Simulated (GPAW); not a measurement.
# Geometry or basis: what sets the conductance of BN in line between two Mo chains, part 3 of 3

How well does BN in line between two Mo chains conduct once its atoms have relaxed, and how much do cheaper levels lose?

GPAW 26.7.0; GPAW LCAO, PAW setups; relaxation of the junction within the symmetry of its start, lead ends held (the session's first sound run).

So far, transmission at the Fermi level (one spin): step 3 (GPAW, dzp, PBE, GPAW) 0.310; step 4 (basis szp(dzp), PBE, GPAW) 0.312; step 5 (basis sz(dzp), PBE, GPAW) 0.316; step 6 (LDA) 0.322; step 7 (without the relaxation: geometry = "as built", PBE, GPAW) 1.44.

## (10) Mixing 0.15, density threshold 0.001: beta = 0.15, nmaxold = 12, conv = 0.001 and eta = 0.001

Mixing changes the road to self-consistency, not its end. The mixing history changes the road to self-consistency, not its end. The Hamiltonian is taken from the last density. The density threshold is one of the tests that end the cycle; the energy must settle too, so a loose value may not be the test that decides. The broadening keeps the Green's functions finite; too large a value absorbs electrons where channels are open and leaks them where none are.

This step: GPAW LCAO, PAW setups; Landauer transmission from Green's functions with principal layers (ASE), zero bias (GPAW 26.7.0).

Input file run.py:

```python
import json
import numpy as np
from ase import Atoms
from ase.transport.calculators import TransportCalculator
from gpaw import GPAW, FermiDirac
from gpaw.lcao.tools import get_lcao_hamiltonian
from scipy.linalg import eigh

# The junction with lead layers at both ends, along the third cell vector
device = Atoms(
    ['Mo', 'Mo', 'Mo', 'Mo', 'Mo', 'Mo', 'Mo', 'Mo', 'B', 'N', 'Mo', 'Mo', 'Mo', 'Mo', 'Mo', 'Mo', 'Mo', 'Mo'],
    positions=[
        [4.50000, 4.50000, 1.12500],
        [4.50000, 4.50000, 3.37500],
        [4.50000, 4.50000, 5.62500],
        [4.50000, 4.50000, 7.87500],
        [4.50000, 4.50000, 10.12500],
        [4.50000, 4.50000, 12.37500],
        [4.50000, 4.50000, 14.62500],
        [4.50000, 4.50000, 16.64735],
        [4.50000, 4.50000, 18.76454],
        [4.50000, 4.50000, 20.05613],
        [4.50000, 4.50000, 21.97247],
        [4.50000, 4.50000, 24.00000],
        [4.50000, 4.50000, 26.25000],
        [4.50000, 4.50000, 28.50000],
        [4.50000, 4.50000, 30.75000],
        [4.50000, 4.50000, 33.00000],
        [4.50000, 4.50000, 35.25000],
        [4.50000, 4.50000, 37.50000]],
    cell=[[9.0, 0.0, 0.0], [0.0, 9.0, 0.0], [0.0, 0.0, 38.625]],
    pbc=True)

# One principal layer of the lead: the first 5 atoms of the device
lead = Atoms(
    ['Mo', 'Mo', 'Mo', 'Mo', 'Mo'],
    positions=[
        [4.50000, 4.50000, 1.12500],
        [4.50000, 4.50000, 3.37500],
        [4.50000, 4.50000, 5.62500],
        [4.50000, 4.50000, 7.87500],
        [4.50000, 4.50000, 10.12500]],
    cell=[[9.0, 0.0, 0.0], [0.0, 9.0, 0.0], [0.0, 0.0, 11.25]],
    pbc=True)

settings = dict(mode='lcao', basis='dzp', xc='PBE', h=0.18,
                occupations=FermiDirac(0.1), maxiter=250,
                mixer=dict(beta=0.15, nmaxold=12, weight=100.0),
                convergence=dict(density=0.001))
energies = np.arange(-2, 2 + 1e-9, 0.025)
eta = 0.001
n1, n2 = 1, 1
# k and -k transmit alike, so half of the mesh across the current serves
mesh = [(i, j) for i in range(n1) for j in range(n2) if (i, j) <= (-i % n1, -j % n2)]
weights = np.array([1 if (i, j) == (-i % n1, -j % n2) else 2 for i, j in mesh]) / (n1 * n2)


def ground_state(atoms, size, txt):
    atoms.calc = GPAW(kpts={'size': size, 'gamma': True}, symmetry={'tolerance': 1e-3}, txt=txt, **settings)
    atoms.get_potential_energy()
    return atoms.calc.get_fermi_level()


def blocks(atoms, fermi, points, nz, cells):
    """H - E_F S and S between cell 0 and the cells above it, at each point across the current."""
    kz = np.arange(nz) / nz
    calc = atoms.calc.fixed_density(kpts=[(*k, z) for k in points for z in kz], symmetry='off', txt=None)
    H, S = get_lcao_hamiltonian(calc)
    H = (H - fermi * S).reshape(len(H), len(points), nz, *S.shape[1:])
    S = S.reshape(H.shape[1:])
    phases = [np.exp(-2j * np.pi * kz * R) / nz for R in cells]
    return [(np.einsum('skzij,z->ksij', H, p), np.einsum('kzij,z->kij', S, p)) for p in phases]


def pair(a, b):
    return np.block([[a, b], [b.T.conj(), a]])


def count_channels(h, s, cells, nk=240):
    """Half the number of times that the lead's bands cross each energy, unfolded to its shortest repeat."""
    b = len(h) // cells
    bands = []
    for k in (np.arange(nk + 1) + 0.5) / nk:
        hk, sk = h[:b, :b].copy(), s[:b, :b].copy()
        for R in range(1, cells):
            phase, block = np.exp(2j * np.pi * k * R), slice(R * b, (R + 1) * b)
            hk += h[:b, block] * phase + (h[:b, block] * phase).T.conj()
            sk += s[:b, block] * phase + (s[:b, block] * phase).T.conj()
        w, u = eigh(sk)
        x = u[:, w > 1e-5] / w[w > 1e-5]**0.5  # drop near-dependent combinations
        bands.append(np.r_[eigh(x.T.conj() @ hk @ x, eigvals_only=True), [1e9] * (w <= 1e-5).sum()])
    below = np.array(bands)[:, :, None] < energies
    return (below[1:] != below[:-1]).sum((0, 1)) / 2


fermi_lead = ground_state(lead, (1, 1, 10), 'lead.txt')
fermi_device = ground_state(device, (1, 1, 2), 'device.txt')
T, channels, eigen, tail, misfit, shifts = [], [], [], 0.0, 0.0, []
for first in range(0, len(mesh), 342):
    points = [(i / n1, j / n2) for i, j in mesh[first:first + 342]]
    (H0k, S0k), (H1k, S1k), (H2k, _) = blocks(lead, fermi_lead, points, 5, range(3))
    [(Hk, Sk)] = blocks(device, fermi_device, points, 2, [0])
    tail = max(tail, abs(H2k).max())
    for H0, S0, H1, S1, H, S in zip(H0k, S0k, H1k, S1k, Hk, Sk):
        n = len(S0)
        # Shift the lead onto the potential of the device's first layer
        shift = ((H[:, 0, 0] - H0[:, 0, 0]) / S0[0, 0]).real.mean()
        shifts.append(shift)
        misfit = max(misfit, abs(H[:, :n, :n] - H0 - shift * S0).max())
        Tk, Ck, Ek = [], [], []
        for s in range(len(H)):
            t = s % len(H0)  # a lead without moments serves both spins
            h1, s1 = pair(H0[t] + shift * S0, H1[t] + shift * S1), pair(S0, S1)
            leads = dict(h1=h1, s1=s1, energies=energies, eta=eta, eta1=eta, eta2=eta)
            calc = TransportCalculator(h=H[s], s=S, eigenchannels=3, **leads)
            Tk.append(calc.get_transmission())
            Ek.append(np.sort(calc.eigenchannels_ne, axis=0)[::-1])
            Ck.append(count_channels(h1, s1, 10))
        T.append(Tk)
        channels.append(Ck)
        eigen.append(Ek)
T, channels = np.array(T), np.array(channels)
mean, open_channels = np.einsum('kse,k->se', T, weights), np.einsum('kse,k->se', channels, weights)

print(f'basis functions: device {len(S)}, principal layer {n}')
print(f'Fermi level: lead {fermi_lead:.4f} eV, device {fermi_device:.4f} eV; lead shifted by {np.mean(shifts):.4f} eV')
print(f'largest coupling past the next layer {tail:.2e} eV, largest misfit of the first layer {misfit:.3f} eV')
print('  E-E_F (eV)   ' + 'T (one spin)  channels')
for e, t, c in zip(energies, mean.T, open_channels.T):
    print(f'{e:10.3f}  ', *[f'{x:11.4e}' for x in t], *[f'{x:9.4f}' for x in c])

kT = 8.617333e-5 * 300
fine = np.linspace(energies[0], energies[-1], 4001)
both = np.exp(np.interp(fine, energies, np.log(np.maximum(mean.sum(0) * 2 / len(mean), 1e-30))))
fermi = lambda mu: 1 / (1 + np.exp(np.clip((fine - mu) / kT, -200, 200)))
slope = fermi(0) * (1 - fermi(0)) / kT
G = np.trapezoid(both * slope, fine) / 2
seebeck = -np.trapezoid(both * slope * fine, fine) / (2 * G * 300) * 1e6
print(f'conductance at 300 K: {G:.5g} G0 a cell; thermopower {seebeck:.4g} uV/K')
bias = [0.1, 0.2, 0.5, 1.0, 1.5, 2.0]
current = [38.74 * np.trapezoid(both * (fermi(V / 2) - fermi(-V / 2)), fine) for V in bias]
for V, I in zip(bias, current):
    print(f'current from the zero-bias T(E) at {V} V: {I:.5g} uA')
zero = abs(energies).argmin()
json.dump(dict(energies=energies.tolist(), T=mean.tolist(), channels=open_channels.tolist(), G=G, seebeck=seebeck,
               bias=bias, current=current, tail=tail, misfit=misfit, shift=np.mean(shifts), n_device=len(S), n_lead=n,
               fermi=[fermi_lead, fermi_device], energy=device.get_potential_energy(),
               moments=device.get_magnetic_moments().tolist(), mesh=mesh, weights=weights.tolist(),
               T_k=T[:, :, zero].tolist(), eigen=np.array(eigen[0]).tolist()), open('result.json', 'w'))
```

The run is started by

```bash
$ OMP_NUM_THREADS=1 OPENBLAS_NUM_THREADS=1 python run.py
```

The log of the run:

```text
basis functions: device 490, principal layer 145
Fermi level: lead -2.7408 eV, device -2.8103 eV; lead shifted by -0.0008 eV
largest coupling past the next layer 2.80e-05 eV, largest misfit of the first layer 0.133 eV
  E-E_F (eV)   T (one spin)  [channel counts left out]
    -2.000    8.5719e-01
    -1.975    8.4772e-01
    -1.950    8.3916e-01
    -1.925    8.3141e-01
    -1.900    8.2436e-01
    -1.875    8.1778e-01
    -1.850    8.1142e-01
    -1.825    8.0485e-01
    -1.800    7.9749e-01
    -1.775    7.8845e-01
    -1.750    7.7627e-01
    -1.725    7.5707e-01
    -1.700    8.0930e-01
    -1.675    7.2644e-01
    -1.650    6.8467e-01
    -1.625    6.3202e-01
[...]
1.825    6.2697e-01
     1.850    5.9909e-01
     1.875    5.5981e-01
     1.900    5.0538e-01
     1.925    4.3038e-01
     1.950    3.2721e-01
     1.975    1.8693e-01
     2.000    4.4645e-02
conductance at 300 K: 0.30615 G0 a cell; thermopower -0.3648 uV/K
current from the zero-bias T(E) at 0.1 V: 2.372 uA
current from the zero-bias T(E) at 0.2 V: 4.7474 uA
current from the zero-bias T(E) at 0.5 V: 11.917 uA
current from the zero-bias T(E) at 1.0 V: 23.904 uA
current from the zero-bias T(E) at 1.5 V: 36.169 uA
current from the zero-bias T(E) at 2.0 V: 49.15 uA
```

It took 6.5 min on 1 thread of Arm Neoverse V1, shared host; peak memory 2.5 GiB.

This step gave:

* conductance: 0.3062 G₀
* largest misfit of the first principal layer: 0.1331 eV
* shift that aligns the lead: -8.21e-4 eV
* transmission at the Fermi level (one spin): 0.3063

One spin. Transmission, zone mean against energy, zero at the Fermi level:

```
energy (eV)  transmission, zone mean
     -2.000                    0.857
     -1.900                    0.824
     -1.800                    0.797
     -1.700                    0.809
     -1.600                    0.565
     -1.500                    0.277
     -1.400                    0.297
     -1.300                    0.283
     -1.200                    0.274
     -1.100                    0.268
     -1.000                    0.265
     -0.900                    0.266
     -0.800                    0.270
     -0.700                    0.275
     -0.600                    0.281
     -0.500                    0.288
     -0.400                    0.293
     -0.300                    0.299
     -0.200                    0.301
     -0.100                    0.305
      0.000                    0.306
      0.100                    0.302
      0.200                    0.314
      0.300                    0.318
      0.400                    0.325
      0.500                    0.335
      0.600                    0.348
      0.700                    0.365
      0.800                    0.385
      0.900                    0.407
      1.000                    0.433
      1.100                    0.462
      1.200                    0.494
      1.300                    0.530
      1.400                    0.568
      1.500                    0.608
      1.600                    0.647
      1.700                    0.668
      1.725                    0.668
      1.800                    0.646
      1.900                    0.505
      2.000                   0.0446
```

Not self-consistent under bias; the bias window is split evenly. Table of current through one cell, from the zero-bias transmission by bias:

```
bias (V)  current through one cell, from the zero-bias transmission (μA)
   0.100                                                            2.37
   0.200                                                            4.75
   0.500                                                            11.9
   1.000                                                            23.9
   1.500                                                            36.2
   2.000                                                            49.1
```

Transmission of the three most open eigenchannels against energy, zero at the Fermi level:

```
energy (eV)  channel 1  channel 2  channel 3
     -2.000      0.370      0.244      0.244
     -1.800      0.438      0.180      0.180
     -1.600      0.285      0.140      0.140
     -1.400      0.114      0.114     0.0680
     -1.200      0.103      0.103     0.0683
     -1.000      0.101      0.101     0.0632
     -0.800      0.106      0.106     0.0577
     -0.600      0.115      0.115     0.0519
     -0.400      0.123      0.123     0.0468
     -0.200      0.129      0.129     0.0422
      0.000      0.133      0.133     0.0405
      0.200      0.138      0.138     0.0386
      0.400      0.144      0.144     0.0375
      0.600      0.155      0.155     0.0372
      0.800      0.173      0.173     0.0373
      1.000      0.198      0.198     0.0373
      1.200      0.228      0.228     0.0373
      1.400      0.265      0.265     0.0375
      1.600      0.304      0.304     0.0381
      1.800      0.302      0.302     0.0396
      2.000     0.0421    0.00234     1.5e-4
```

The conductance, 0.306 G₀, lies 1.2 % below that of the dzp run.

## (11) Results

| Property | Result |
| --- | --- |
| conductance | 0.310 G₀ |
| transmission at the Fermi level, mean of the spins | 0.310 |

In the dzp basis the junction conducts 0.310 G₀ at 300 K, with T = 0.310 a spin at the Fermi level; the sz basis reaches that conductance within 10 %. Relaxation moved atoms by up to 0.23 Å and took the conductance from 1.44 to 0.310 G₀, as a ratio a larger change than the step from dzp to the minimal basis. At the Fermi level the three most open eigenchannels pass 0.13, 0.13 and 0.041. Measured against the first run (dzp), the nearest curve is that of dzp-LDA (r.m.s. 0.033) and the farthest that of asbuilt (0.93). Over the compared runs wall time goes from 214 s (sz) to 525 s (asbuilt), on a shared host. The leads kept an estimated spacing and the cell its length, so the junction may be under some tension or compression. The geometry comes from the orbital basis, which tends to overbind, and kept the symmetry of the start, so a structure of lower symmetry may lie lower. The run had no spin polarisation, so a magnetic state, which chains and small molecules with open shells often have, wasn't tested. An evenly spaced straight chain is an idealisation: free chains tend to dimerise, zigzag or, where a band edge lies near the Fermi level, turn magnetic. The currents use the zero-bias T(E) throughout, which holds only while the bias is small against the distance to the nearest feature. The thermopower isn't quoted: it samples T(E) farther from the Fermi level than the conductance does, and the energy grid wasn't tested for it.

[Logs are printed without paths, hosts, clocks, repeated set-up lines and the standing remarks that a program may print on its own settings, such as how far it seeks lower states.]

[Hosts, paths, dates, database ids (printed as entryN), source tags and the programs' standing remarks are cut or masked in the printed files.]
